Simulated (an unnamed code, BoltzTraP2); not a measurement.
## Band extrema and thermoelectric coefficients of Li3SeF (invented, antiperovskite type)

Wanted: the gap, valleys, effective masses and constant-relaxation-time transport of Li3SeF (invented, antiperovskite type).

Calculated with the unnamed code; DFT PBEsol, scalar-relativistic, plane waves, PAW.

## Step 1: Set-up

The structure is cubic, space group Pm-3m (No. 221). The conventional cell has a = 5.480 Å, b = 5.480 Å, c = 5.480 Å, α = 90.00°, β = 90.00°, γ = 90.00°. F has 12 Li at 3.87 Å nearest. Nearest to Se lie 6 Li at 2.74 Å. Li has 2 Se at 2.74 Å nearest. Farther neighbours and most contacts between anions are not listed.

## Step 2: A first look on a coarse mesh

A coarse mesh with broad smearing shows cheaply whether there is a gap and how far the cell is from rest. The later settings follow from it.

File input.yaml:

```yaml
crystal:
  lattice:
    - [5.48, 0.0, 0.0]
    - [0.0, 5.48, 0.0]
    - [0.0, 0.0, 5.48]
  atoms:
    - { symbol: F, position: [0.0, 0.0, 0.0] }
    - { symbol: Se, position: [0.5, 0.5, 0.5] }
    - { symbol: Li, position: [0.5, 0.5, 0.0] }
    - { symbol: Li, position: [0.5, 0.0, 0.5] }
    - { symbol: Li, position: [0.0, 0.5, 0.5] }
kpoints:
  mp_grid: { grid: [4, 4, 4] }
hamiltonian:
  xc: pbesol
scf:
  occupations: { method: gaussian, width: 0.1 }
output:
  forces: true
  stress: true
  eigenvalues: true
```

Started as:

```
$ dft run input.yaml --threads 4 --pin off --max-ram 9216MiB --backend cpu --events-out ev --progress --plain --runs-dir out
```

Numbers of over 12 decimals in the logs are rounded to 6 here.

What it wrote:

```text
Engine: dft, x86_64-unknown-linux-gnu
Pseudopotentials: kind: paw
Pseudopotential: F, paw, valence charge 7, recommended cutoff 420 eV (normal), F.paw
Pseudopotential: Se, paw, valence charge 16, recommended cutoff 420 eV (normal), Se.paw
Pseudopotential: Li, paw, valence charge 3, recommended cutoff 420 eV (normal), Li.paw
Functional definition: PBEsol
  exchange = pbesol_x
  correlation = pbesol_c
Crystal: 5 atoms, lattice volume = 164.567 Å³
Basis set: ecut = 420 eV, 3191 PW (Γ), exchange–correlation on 80×80×80 points (8 copies of the dense FFT grid, shifted against one another)
Bands: 21, of which v1, the nominal top of the filled ones, is band 16 counted from 1 (15 counted from 0)
Symmetry: 48 space group operations
Space group: Pm-3m (ITA 221), of the structure as read, at distance tolerance 5.5e-5 Å
k-points: 10 of 64
Non-local potential: F, projectors of the file, l = 0: 2, l = 1: 2, l = 2: 1
Non-local potential: Se, projectors of the file, l = 0: 2, l = 1: 2, l = 2: 3, l = 3: 1
Non-local potential: Li, projectors of the file, l = 0: 3, l = 1: 2, l = 2: 1
PAW form: soft (Blöchl's): semilocal exchange-correlation on the pseudo side does not see the compensation charge
PAW frozen core: F, regenerated for the run's functional, and the local potential with it (the file was generated under x = pbe(κ = 0.804, μ = 0.219515), c = pbe(β = 0.066725))
PAW frozen core: Se, regenerated for the run's functional, and the local potential with it (the file was generated under x = pbe(κ = 0.804, μ = 0.219515), c = pbe(β = 0.066725))
PAW one-centre angular grid: F, 110 points (default); XC on 64 Gauss nodes
PAW one-centre angular grid: Se, 590 points (default); XC on 64 Gauss nodes
PAW one-centre angular grid: Li, 110 points (default); XC on 64 Gauss nodes
Initial density: superposition of atomic densities (neutral atoms: chi_scale 0, normalization atom), corrected by the library's trained network
Initial wavefunctions: pseudopotential atomic-orbital guess
Functional: x = pbesol(κ = 0.804, μ = 0.123457), c = pbesol(β = 0.046)
SCF iter   1: F=—  HF=-6836.178173 eV  |F-HF|=—  |Δ(HF+E_count)|=         —  Δρ=4.22e-3  dr2=4.88e-2  ethr=1.77e-3  ⟨swp⟩=5.8  Hψ=960  notcnv=0
preconditioner: auto → Resta (q_TF=auto, 2.077 Å⁻¹)  ε∞=3.3  [insulator: Δε(μ)=2.412 eV  Ē_g=7.185 eV  σ=0.100 eV  W_gap=1.00  n_scr=26 (ndim 8)  ℏωp=10.8 eV  f_vac=0.339  D(μ)=0.00/eV (n_scr^D=0)  ε∞_Penn≈3.3]
SCF iter   2: F=—  HF=-6836.167570 eV  |F-HF|=—  |Δ(HF+E_count)|=   1.06e-2  Δρ=2.60e-3  dr2=1.18e-2  ethr=1.52e-4  ⟨swp⟩=2.7  Hψ=394  notcnv=0  defer=10
SCF iter   3: F=—  HF=-6836.169257 eV  |F-HF|=—  |Δ(HF+E_count)|=   1.69e-3  Δρ=1.53e-3  dr2=6.22e-3  ethr=3.68e-5  ⟨swp⟩=2.0  Hψ=311  notcnv=0
automatic band count: iteration 3 solves 20 bands in place of 21: the levels show a gap, and the empty bands left out lie too high to hold charge; the band table lists the bands solved (type scf.n_extra_bands for more)
SCF iter   4: F=—  HF=-6836.170138 eV  |F-HF|=—  |Δ(HF+E_count)|=   8.81e-4  Δρ=7.53e-4  dr2=1.25e-3  ethr=1.94e-5  ⟨swp⟩=2.0  Hψ=274  notcnv=0
SCF iter   5: F=—  HF=-6836.170979 eV  |F-HF|=—  |Δ(HF+E_count)|=   8.41e-4  Δρ=2.15e-4  dr2=1.33e-4  ethr=3.90e-6  ⟨swp⟩=2.0  Hψ=280  notcnv=0
SCF iter   6: F=—  HF=-6836.171189 eV  |F-HF|=—  |Δ(HF+E_count)|=   2.10e-4  Δρ=7.50e-5  dr2=1.69e-5  ethr=4.16e-7  ⟨swp⟩=2.0  Hψ=358  notcnv=0
SCF iter   7: F=—  HF=-6836.171144 eV  |F-HF|=—  |Δ(HF+E_count)|=   4.49e-5  Δρ=2.08e-5  dr2=1.35e-6  ethr=5.29e-8  ⟨swp⟩=2.0  Hψ=260  notcnv=0
SCF iter   8: F=-6836.171149 eV  HF=-6836.171148 eV  |F-HF|=2.49e-7  |Δ(HF+E_count)|=   4.15e-6  Δρ=4.03e-6  dr2=5.79e-8  ethr=3.13e-10  ⟨swp⟩=4.2  Hψ=923  notcnv=0
SCF 1 converged in 8 iterations: F = -6836.171149 eV  dr2 = 5.79e-8
  greatest PAW one-centre occupation: 1.000 electrons in one spin orbital (limit 2), on the Se atom at site 1 (counted from 0), in its partial waves of l = 2
SCF converged after 8 iterations
Free energy (F): -6836.171149 eV
Harris-Foulkes:  -6836.171148 eV  (|F-HF|=2.49e-7)
Internal energy: -6836.171149 eV  (E = F + TS)
E sigma→0 (E₀):  -6836.171149 eV
Fermi energy:    -0.239249 eV
--- Per-component energies (eV) ---
  E_band       = -839.367821
  E_kinetic    = 381.971303
  E_local      = -4760.495187  (includes V_loc(G=0)·N_el)
  E_nonlocal   = -619.524860
  E_hartree    = 2138.738217
  E_xc         = -210.796674
  E_vxc        = -236.681875  (∫ρ·V_xc dr)
  E_paw        = -2119.435776  (= ΣΔE_a)
  E_vpaw       = 117.877442  (= ΣTr[D̂ρ^β])
  E_aug_tail   = 0.001419  (compensation charges beyond the density's cutoff)
  E_ewald      = -1647.680485
  E_core_change = 1.050893  (= ΣΔE_core)
  E_smearing   = -0.000000  (= −TS)
  E_closure    = 0.000000  (closes the sum)
  Σ components = -6836.171149   (vs F -6836.171149, Δ=0.00e0)
--- Forces (eV/Å), atoms counted from 1 ---
  atom   1  F     -0.00000000     0.00000000     0.00000000
  atom   2  Se     0.00000000    -0.00000000     0.00000000
  atom   3  Li     0.00000000     0.00000000    -0.00000000
  atom   4  Li     0.00000000    -0.00000000     0.00000000
  atom   5  Li     0.00000000     0.00000000     0.00000000
  max |Σ_I F_I| component: 3.78e-29 eV/Å
--- Stress (GPa, compression-positive) ---
       -4.586340      -0.000000       0.000000
       -0.000000      -4.586340       0.000000
        0.000000       0.000000      -4.586340
  P = ⅓ Tr σ = -4.5863 GPa (-45.863 kbar)
--- Band table (eV; the first three rows and the last of 10) ---
  k-point 0: bands = [... 12 lower, -2.5435, -1.3169, -1.3169, -1.3169, 0.8276, 3.8332, 3.8332, 5.5203]
  k-point 1: bands = [... 12 lower, -2.4995, -1.4001, -1.3330, -1.3330, 1.3594, 3.6467, 4.0494, 4.9000]
  k-point 2: bands = [... 12 lower, -2.4526, -1.4666, -1.3515, -1.3515, 2.1726, 3.0695, 4.4284, 4.4284]
  k-point 9: bands = [... 12 lower, -2.4626, -1.4452, -1.4452, -1.4452, 2.6510, 2.6510, 2.6510, 5.1587]
```

Run time: 0.35 s. Hardware: 4 threads of AMD EPYC 9R45, shared host; peak memory 0.46 GiB.

The column dr2 measures how far the density is from self-consistency, as an energy; F and HF (Harris–Foulkes) agree once it is small.

A gap read on the k-mesh alone can miss the band edges.

This step gave:

| Property | Result |
| --- | --- |
| free energy | -6836.1711 eV |
| pressure | -4.586 GPa |
| energy per atom | -1367.2342 eV |
| volume per atom | 32.91 Å³ |
| VBM k | 0, 0, 0 |
| CBM k | 0, 0, 0 |
| gap on the ground-state mesh | 2.144 eV |
| direct gap on the ground-state mesh | 2.144 eV |

The cell starts stretched (-4.6 GPa), and the mesh shows a gap of 2.14 eV.

## Step 3: Relaxing the structure

Gaps and masses hang on the geometry, which is therefore relaxed at this level first.

input.yaml, the sections that differ from step 2:

```yaml
kpoints:
  mp_grid: { grid: [6, 6, 6] }
scf:
  occupations: { method: gaussian, width: 0.02 }
relax:
  adjacent_minimum: "off"
  f_tol: 0.005
  max_steps: 80
  cell: { stress_tol: 0.05 }
# crystal, hamiltonian, output: as in step 2
```

What it wrote:

```text
[...]
Crystal: 5 atoms, lattice volume = 164.567 Å³
Basis set: ecut = 420 eV, 3191 PW (Γ), exchange–correlation on 80×80×80 points (8 copies of the dense FFT grid, shifted against one another)
Bands: 21, of which v1, the nominal top of the filled ones, is band 16 counted from 1 (15 counted from 0)
Symmetry: 48 space group operations
[...]
k-points: 20 of 216
[...]
SCF iter   1: F=—  HF=-6836.177665 eV  |F-HF|=—  |Δ(HF+E_count)|=         —  Δρ=4.24e-3  dr2=4.91e-2  ethr=1.77e-3  ⟨swp⟩=6.3  Hψ=1903  notcnv=0
[...]
SCF iter   8: F=-6836.171110 eV  HF=-6836.171110 eV  |F-HF|=2.35e-7  |Δ(HF+E_count)|=   4.26e-6  Δρ=3.96e-6  dr2=5.39e-8  ethr=3.13e-10  ⟨swp⟩=7.2  Hψ=2053  notcnv=0
SCF 1 converged in 8 iterations: F = -6836.171110 eV  dr2 = 5.39e-8
[...]
relax step   1: F+E_penalty+E_count = -6836.17110988 eV  Δ(F+E_penalty+E_count) = +0.000e0 eV  max|allowed force component| = 3.454e-29 eV/Å  Δτ_max = 0.0000 Å  P = -4.587 GPa  Ω = 164.567 Å³  (8 SCF iters, dr2 threshold 1.00e-7 eV, accepted)
Crystal: 5 atoms, lattice volume = 141.653 Å³
Basis set: ecut = 420 eV, 2777 PW (Γ), exchange–correlation on 80×80×80 points (8 copies of the dense FFT grid, shifted against one another)
[...]
iter 1 solved again at ethr=2.43e-3 eV; its pass at ethr=3.10e-3 eV (dr2=7.77e-1 eV) is discarded
[...]
SCF iter   9: F=-6836.810456 eV  HF=-6836.810456 eV  |F-HF|=2.88e-8  |Δ(HF+E_count)|=   4.20e-7  Δρ=2.35e-6  dr2=1.20e-8  ethr=1.56e-9  ⟨swp⟩=7.7  Hψ=1862  notcnv=0
SCF 2 converged in 9 iterations: F = -6836.810456 eV  dr2 = 1.20e-8
relax step   2: F+E_penalty+E_count = -6836.81045555 eV  Δ(F+E_penalty+E_count) = -6.393e-1 eV  max|allowed force component| = 2.380e-30 eV/Å  Δτ_max = 0.0000 Å  P = -4.079 GPa  Ω = 141.653 Å³  energy of the carried Pulay correction = +1.303e-2 eV  (9 SCF iters, dr2 threshold 5.00e-7 eV, accepted)
Crystal: 5 atoms, lattice volume = 120.972 Å³
Basis set: ecut = 420 eV, 2373 PW (Γ), exchange–correlation on 80×80×80 points (8 copies of the dense FFT grid, shifted against one another)
[...]
SCF iter   9: F=-6837.279354 eV  HF=-6837.279354 eV  |F-HF|=4.69e-9  |Δ(HF+E_count)|=   3.45e-7  Δρ=3.17e-6  dr2=1.66e-8  ethr=1.56e-9  ⟨swp⟩=7.7  Hψ=1778  notcnv=0
SCF 3 converged in 9 iterations: F = -6837.279354 eV  dr2 = 1.66e-8
relax step   3: F+E_penalty+E_count = -6837.27935391 eV  Δ(F+E_penalty+E_count) = -4.689e-1 eV  max|allowed force component| = 5.999e-30 eV/Å  Δτ_max = 0.0000 Å  P = -2.761 GPa  Ω = 120.972 Å³  energy of the carried Pulay correction = +2.659e-2 eV  (9 SCF iters, dr2 threshold 5.00e-7 eV, accepted)
[...]
relax step   4: F+E_penalty+E_count = -6837.46585380 eV  Δ(F+E_penalty+E_count) = -1.865e-1 eV  max|allowed force component| = 8.250e-31 eV/Å  Δτ_max = 0.0000 Å  P = +0.208 GPa  Ω = 102.408 Å³  energy of the carried Pulay correction = +4.055e-2 eV  (8 SCF iters, dr2 threshold 5.00e-7 eV, accepted)
[...]
relax step   5: F+E_penalty+E_count = -6837.46549758 eV  Δ(F+E_penalty+E_count) = +3.562e-4 eV  max|allowed force component| = 1.124e-30 eV/Å  Δτ_max = 0.0000 Å  P = -0.052 GPa  Ω = 103.520 Å³  energy of the carried Pulay correction = +3.966e-2 eV  (7 SCF iters, dr2 threshold 1.08e-7 eV, accepted)
[...]
relax step   6: F+E_penalty+E_count = -6837.46570531 eV  Δ(F+E_penalty+E_count) = -2.077e-4 eV  max|allowed force component| = 2.925e-30 eV/Å  Δτ_max = 0.0000 Å  P = -0.003 GPa  Ω = 103.306 Å³  energy of the carried Pulay correction = +3.983e-2 eV  (6 SCF iters, dr2 threshold 6.72e-9 eV, accepted)
[...]
relax step   7: F+E_penalty+E_count = -6837.45923743 eV  Δ(F+E_penalty+E_count) = +6.468e-3 eV  max|allowed force component| = 5.772e-30 eV/Å  Δτ_max = 0.0000 Å  P = -0.129 GPa  Ω = 103.306 Å³  stress off target by 1.29e-1 GPa  SCF on the basis re-selected at this cell (its energy is not comparable with the rows above)  (7 SCF iters)
[...]
relax step   8: F+E_penalty+E_count = -6837.45991314 eV  Δ(F+E_penalty+E_count) = -6.757e-4 eV  max|allowed force component| = 5.654e-30 eV/Å  Δτ_max = 0.0000 Å  P = +0.009 GPa  Ω = 102.747 Å³  energy of the carried Pulay correction = +4.657e-4 eV  (6 SCF iters, dr2 threshold 4.13e-8 eV, accepted)
[...]
SCF iter   6: F=-6837.459450 eV  HF=-6837.459450 eV  |F-HF|=1.64e-11  |Δ(HF+E_count)|=  6.29e-10  Δρ=1.23e-7  dr2=1.56e-11  ethr=1.00e-12  ⟨swp⟩=4.0  Hψ=1376  notcnv=0
SCF 9 converged in 6 iterations: F = -6837.459450 eV  dr2 = 1.56e-11
relax step   9: F+E_penalty+E_count = -6837.45945012 eV  Δ(F+E_penalty+E_count) = +4.630e-4 eV  max|allowed force component| = 7.034e-30 eV/Å  Δτ_max = 0.0000 Å  P = +0.001 GPa  Ω = 102.747 Å³  stress off target by 1.16e-3 GPa  SCF on the basis re-selected at this cell (its energy is not comparable with the rows above)  (6 SCF iters)
[...]
SCF converged after 6 iterations
Free energy (F): -6837.459450 eV
[...]
Internal energy: -6837.459450 eV  (E = F + TS)
E sigma→0 (E₀):  -6837.459450 eV
Fermi energy:    1.767006 eV
[...]
--- Stress (GPa, compression-positive) ---
        0.001161       0.000000       0.000000
        0.000000       0.001161       0.000000
        0.000000       0.000000       0.001161
  P = ⅓ Tr σ = 0.0012 GPa (0.012 kbar)
--- Band table (eV; the first three rows and the last of 20) ---
  k-point 0: bands = [... 12 lower, -1.3150, -0.0590, -0.0590, -0.0590, 3.4676, 7.0695, 7.0695, 9.3559, ... 1 higher]
  k-point 1: bands = [... 12 lower, -1.2577, -0.1625, -0.0918, -0.0918, 3.8511, 6.9884, 7.1640, 8.4379, ... 1 higher]
  k-point 2: bands = [... 12 lower, -1.1264, -0.3401, -0.1739, -0.1739, 4.7829, 6.6812, 7.4263, 7.4745, ... 1 higher]
  k-point 19: bands = [... 12 lower, -0.8455, -0.4522, -0.4522, -0.4522, 4.8240, 4.8240, 4.8240, 9.5335, ... 1 higher]
--- Relaxed structure (7 steps of the walk, 7 accepted, 2 SCFs on fresh bases) ---
  F+E_penalty+E_count = -6837.45945012 eV   max|allowed force component| = 7.034e-30 eV/Å   (the final SCF, on the basis selected at the relaxed cell)
  cell:  # Å, volume = 102.7466 Å³
    - [4.683700, 0, 0]
    - [0, 4.683700, 0]
    - [0, 0, 4.683700]
  atoms:
    - { symbol: F, position: [0, 0, 0] }
    - { symbol: Se, position: [0.5, 0.500000, 0.500000] }
    - { symbol: Li, position: [0.5, 0.500000, 0] }
    - { symbol: Li, position: [0.5, 0, 0.500000] }
    - { symbol: Li, position: [0, 0.500000, 0.500000] }
```

Wall time 3.7 s (4 threads); peak memory 0.56 GiB.

Step by step:

| step | energy less that of the first step (eV) | largest force component (eV/Å) | pressure (GPa) | volume (Å³) |
| --- | --- | --- | --- | --- |
| 1 | 0.0000 | 0.0000 | -4.59 | 164.57 |
| 2 | -0.6393 | 0.0000 | -4.08 | 141.65 |
| 3 | -1.1082 | 0.0000 | -2.76 | 120.97 |
| 4 | -1.2947 | 0.0000 | 0.21 | 102.41 |
| 5 | -1.2944 | 0.0000 | -0.05 | 103.52 |
| 6 | -1.2946 | 0.0000 | 0.00 | 103.31 |
| 7* | -1.2881 | 0.0000 | -0.13 | 103.31 |
| 8 | -1.2888 | 0.0000 | 0.01 | 102.75 |
| 9* | -1.2883 | 0.0000 | 0.00 | 102.75 |

Relaxation steps marked * repeat the geometry before them on a plane-wave basis chosen anew for their cell, so energy and pressure can jump there.

The run keeps the 48 symmetry operations that it works with, so distortions that break them were not tested.

| cell as run | before | after | change |
| --- | --- | --- | --- |
| a (Å) | 5.480 | 4.684 | -14.5 % |
| b (Å) | 5.480 | 4.684 | -14.5 % |
| c (Å) | 5.480 | 4.684 | -14.5 % |
| volume (Å³/atom) | 32.91 | 20.55 | -37.6 % |

Final coordinates:

```xyz
5
Lattice="4.6837 0.0000 0.0000 0.0000 4.6837 0.0000 0.0000 0.0000 4.6837" Properties=species:S:1:pos:R:3 pbc="T T T"
F     0.0000    0.0000    0.0000
Se    2.3419    2.3419    2.3419
Li    2.3419    2.3419    0.0000
Li    2.3419    0.0000    2.3419
Li    0.0000    2.3419    2.3419
```

This step gave:

- free energy: -6837.4595 eV
- pressure: 0.001161 GPa
- energy per atom: -1367.4919 eV
- volume per atom: 20.55 Å³
- VBM k: 0, -0.5, -0.5
- gap on the ground-state mesh: 3.401 eV
- direct gap on the ground-state mesh: 3.527 eV

The relaxation ends with a pressure of 0.00 GPa.

## Step 4: Relaxing the structure

This relaxation starts from the cell in which the run before ended, with a plane-wave basis chosen for that cell.

input.yaml, as its differences from that of step 3:

```diff
@@ -2,5 +2,5 @@
   lattice:
-    - [5.48, 0.0, 0.0]
-    - [0.0, 5.48, 0.0]
-    - [0.0, 0.0, 5.48]
+    - [4.6837001709, 0.0, 0.0]
+    - [0.0, 4.6837001709, 0.0]
+    - [0.0, 0.0, 4.6837001709]
   atoms:
@@ -21,2 +21,6 @@
   eigenvalues: true
+  write_density: true
+  write_potential: true
+  elf: true
+  volumetric_format: npy
 relax:
```

What it wrote:

```text
[...]
Crystal: 5 atoms, lattice volume = 102.747 Å³
Basis set: ecut = 420 eV, 2007 PW (Γ), exchange–correlation on 64×64×64 points (8 copies of the dense FFT grid, shifted against one another)
Bands: 21, of which v1, the nominal top of the filled ones, is band 16 counted from 1 (15 counted from 0)
Symmetry: 48 space group operations
[...]
k-points: 20 of 216
[...]
--- Relaxed structure (1 steps of the walk, 1 accepted, 1 SCFs on fresh bases) ---
[...]
cell:  # Å, volume = 102.7466 Å³
    - [4.6837001709, 0.0, 0.0]
    - [0.0, 4.6837001709, 0.0]
    - [0.0, 0.0, 4.6837001709]
  atoms:
    - { symbol: F, position: [0.0, 0.0, 0.0] }
    - { symbol: Se, position: [0.5, 0.5, 0.5] }
    - { symbol: Li, position: [0.5, 0.5, 0.0] }
    - { symbol: Li, position: [0.5, 0.0, 0.5] }
    - { symbol: Li, position: [0.0, 0.5, 0.5] }
[key lines of the parts left out:]
SCF converged after 5 iterations
Free energy (F): -6837.459450 eV
Fermi energy:    1.767012 eV
P = ⅓ Tr σ = 0.0012 GPa (0.012 kbar)
```

Run time: 0.68 s. Hardware: 4 threads; peak memory 0.49 GiB; 2.1 s of CPU time.

Little changed from the start: no atom moved by 0.005 Å and no cell edge by 0.1 %.

(Continued in part 2 of 3.)

[Launcher and loader lines and one remark on files are left out of these logs.]

[Logs are printed without paths, hosts, clocks, repeated set-up lines and the standing remarks that a program may print on its own settings, such as how far it seeks lower states.]

[Hosts, paths, dates, database ids (printed as entryN), source tags and the programs' standing remarks are cut or masked in the printed files.]
